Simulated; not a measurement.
# Simulated STM of 1T-TiSTe, 2 layers, AB, part 2 of 2

Wanted: filled- and empty-state images of 1T-TiSTe, 2 layers, AB.

Plane-wave DFT, r2SCAN-D4, built-in PAW (the session's first sound run).

So far. Step 2 (Relaxing the slab): The lattice constant a goes from 3.580 to 3.594 Å.

### Step 3. Band densities for the images (continued)

Band density in the ca plane at fractional y = 0.000, with atoms of Ti and Te within 0.2 Å of it.

Values in Å⁻³, 5 rows by 16 columns, each cell a mean:
```
0.00 0.00 0.00 0.00 0.01 0.03 0.08 0.28 0.09 0.01 0.04 0.19 0.12 0.12 0.02 0.01
0.00 0.00 0.00 0.00 0.03 0.10 0.11 0.05 0.03 0.02 0.02 0.08 0.12 0.08 0.03 0.03
0.00 0.00 0.00 0.00 0.05 0.13 0.11 0.04 0.04 0.03 0.01 0.03 0.06 0.06 0.04 0.04
0.00 0.00 0.00 0.00 0.03 0.08 0.11 0.07 0.04 0.01 0.02 0.12 0.14 0.10 0.02 0.02
0.00 0.00 0.00 0.00 0.01 0.03 0.07 0.38 0.11 0.01 0.05 0.19 0.10 0.13 0.02 0.00
```
Columns run along c (16.0 Å, from fractional 0.11 to 0.71 of the cell), rows up along a (3.6 Å). Atoms in or near the plane, at fractional coordinates: Ti at (0.39, 0.00), Te at (0.56, 0.00).

By hand: a state at energy E under a flat barrier decays with κ = 0.512 √(barrier in eV) Å⁻¹. For the window at +0.8 V the mean barrier is 5.14 − (+0.40) = 4.74 eV, so κ = 1.12 Å⁻¹ for states at the zone centre; the fit gives 1.30 Å⁻¹. It is larger, as for states with momentum along the surface, which decay faster.

Over the biases and setpoints the corrugation runs from 0.073 to 0.85 Å.

### Step 4. A changed input

A run with a changed input: it repeats the earlier run that gave the images with kpoints.mp_grid.grid from [18, 18, 1] to [5, 5, 1]; its output block differs too.

File input.yaml:

```yaml
crystal:
  lattice:
    - [3.594476562, 0.0, 0.0]
    - [-1.797238281, 3.112908016, 0.0]
    - [0.0, 0.0, 26.607917578]
  atoms:
    - { symbol: Te, position: [0.6666666667, 0.3333333333, 0.3194537857] }
    - { symbol: Ti, position: [0.0, 0.0, 0.3896307137] }
    - { symbol: S, position: [0.3333333333, 0.6666666667, 0.4352277025] }
    - { symbol: Te, position: [0.0, 0.0, 0.5649386173] }
    - { symbol: Ti, position: [0.3333333333, 0.6666666667, 0.6352871237] }
    - { symbol: S, position: [0.6666666667, 0.3333333333, 0.6805462143] }
kpoints:
  mp_grid: { grid: [5, 5, 1] }
hamiltonian:
  xc: r2scan
  dispersion: d4
scf:
  occupations: { method: fermi_dirac, width: 0.05 }
  convergence: { dr2_threshold: 1.0e-09 }
  n_extra_bands: 13
efield:
  axis: 3
  dipole_correction: true
  ramp_position: 0.97
  ramp_width: 0.06
output:
  band_densities: [{ e_range: [-2.0, 0] }, { e_range: [0, 2.0] }]
  write_potential: true
  write_density: true
  volumetric_format: npy
```

Command:

```sh
> dft run input.yaml --threads 4 --pin off --max-ram 6144MiB --backend cpu --events-out ev --progress --plain --runs-dir out
```

Wall time 8.5 s (4 threads of Intel Xeon Platinum 8488C (Sapphire Rapids), shared host); peak memory 1.1 GiB.

| quantity | this run | earlier run | difference |
| --- | --- | --- | --- |
| work function, upper face (eV) | 5.150 | 5.142 | 0.0087 |
| work function, lower face (eV) | 4.774 | 4.768 | 0.0053 |
| dipole along the normal (e·Å) | -0.02331 | -0.02310 | -2.1e-4 |
| decay constant at -2 V (Å⁻¹) | 1.394 | 1.408 | -0.014 |
| corrugation at -2 V, setpoint from 2.5 Å (Å) | 0.6509 | 0.7640 | -0.11 |
| decay constant at +2 V (Å⁻¹) | 1.129 | 1.088 | 0.041 |
| corrugation at +2 V, setpoint from 2.5 Å (Å) | 0.7100 | 0.6576 | 0.052 |

What moves beyond 0.01 in its unit (for the dipole 0.5 % and 5e-5 e·Å, for corrugations under 0.1 Å a tenth of their size): corrugation at -2 V, setpoint from 2.5 Å (-0.113 Å), corrugation at +2 V, setpoint from 2.5 Å (+0.0524 Å), decay constant at +2 V (+0.0406 Å⁻¹), dipole along the normal (-0.000209 e·Å) and decay constant at -2 V (-0.0142 Å⁻¹).

The change shows in the results, which are not taken further.

### Step 5. A changed input

An input spoilt on purpose, to show how the run answers: it repeats the earlier run that gave the images with crystal.lattice to [[2.87558125, 0.0, -0.0], [-1.43779062, 2.49032641, -0.0], [0.0, 0.0, 21.28633406]], and scf.max_iter set to 100; its output block differs too.

The cell differs from the one that the last finished run ended in (a 3.594 → 2.876 Å, b 3.594 → 2.876 Å, c 26.608 → 21.286 Å).

Edit input.yaml of step 4 so:

```diff
@@ -2,5 +2,5 @@
   lattice:
-    - [3.594476562, 0.0, 0.0]
-    - [-1.797238281, 3.112908016, 0.0]
-    - [0.0, 0.0, 26.607917578]
+    - [2.87558125, 0.0, 0.0]
+    - [-1.43779062, 2.49032641, 0.0]
+    - [0.0, 0.0, 21.28633406]
   atoms:
@@ -13,3 +13,3 @@
 kpoints:
-  mp_grid: { grid: [5, 5, 1] }
+  mp_grid: { grid: [18, 18, 1] }
 hamiltonian:
@@ -21,2 +21,3 @@
   n_extra_bands: 13
+  max_iter: 100
 efield:
```

Elapsed: 16 s, on 4 threads; peak memory 1 GiB; 62 s of CPU time.

| quantity | this run | earlier run | difference |
| --- | --- | --- | --- |
| work function, upper face (eV) | 3.925 | 5.142 | -1.2 |
| work function, lower face (eV) | 4.865 | 4.768 | 0.097 |
| dipole along the normal (e·Å) | 0.03721 | -0.02310 | 0.060 |
| decay constant at -2 V (Å⁻¹) | 1.326 | 1.408 | -0.082 |
| corrugation at -2 V, setpoint from 2.5 Å (Å) | 0.4191 | 0.7640 | -0.34 |
| decay constant at +2 V (Å⁻¹) | 0.8308 | 1.088 | -0.26 |
| corrugation at +2 V, setpoint from 2.5 Å (Å) | 0.3518 | 0.6576 | -0.31 |

What moves beyond 0.01 in its unit (for the dipole 0.5 % and 5e-5 e·Å, for corrugations under 0.1 Å a tenth of their size): dipole along the normal (+0.0603 e·Å), work function, upper face (-1.22 eV), corrugation at -2 V, setpoint from 2.5 Å (-0.345 Å), corrugation at +2 V, setpoint from 2.5 Å (-0.306 Å) and decay constant at +2 V (-0.258 Å⁻¹), among others.

The fault (a lattice far too small) shows in the results, which are not taken further.

### Step 6. What came out

| Item | Value |
| --- | --- |
| work function | 5.14 eV |
| filled states, sample bias -0.8 V, setpoint the mean density at 2.5 Å | corrugation 0.84 Å, highest over S |
| filled states, sample bias -0.8 V, setpoint the mean density at 4 Å | corrugation 0.20 Å, highest over S |
| filled states, sample bias -2 V, setpoint the mean density at 2.5 Å | corrugation 0.76 Å, highest over S |
| filled states, sample bias -2 V, setpoint the mean density at 4 Å | corrugation 0.22 Å, highest over S |
| filled states, sample bias -3 V, setpoint the mean density at 2.5 Å | corrugation 0.85 Å, highest over S |
| filled states, sample bias -3 V, setpoint the mean density at 4 Å | corrugation 0.27 Å, highest over S |
| empty states, sample bias +0.8 V, setpoint the mean density at 2.5 Å | corrugation 0.57 Å, highest over S |
| empty states, sample bias +0.8 V, setpoint the mean density at 4 Å | corrugation 0.32 Å, highest over S |
| empty states, sample bias +2 V, setpoint the mean density at 2.5 Å | corrugation 0.66 Å, highest over S |
| empty states, sample bias +2 V, setpoint the mean density at 4 Å | corrugation 0.19 Å, highest over S |
| empty states, sample bias +3 V, setpoint the mean density at 2.5 Å | corrugation 0.39 Å, highest over S |
| empty states, sample bias +3 V, setpoint the mean density at 4 Å | corrugation 0.073 Å, highest over S |

What this shows: The bright spots lie over S in the filled states and over S in the empty states, with corrugations from 0.073 to 0.85 Å. Between 3 and 5 Å the density falls as exp(−2κz) with κ from 1.00 to 1.47 Å⁻¹, so the current drops by a factor of 7.3 to 19 per ångström. The Tersoff-Hamann model takes an s-wave tip and leaves out forces between tip and sample. Images nearer than 3 Å are at the edge of what it can describe. The main runs have no spin polarisation; a magnetic state could lie lower and would change these results. Spin-orbit coupling is left out, which matters for the bands of elements this heavy.

[Logs are printed without paths, hosts, clocks, repeated set-up lines and the standing remarks that a program may print on its own settings, such as how far it seeks lower states.]

[Hosts, paths, dates, database ids (printed as entryN), source tags and the programs' standing remarks are cut or masked in the printed files.]
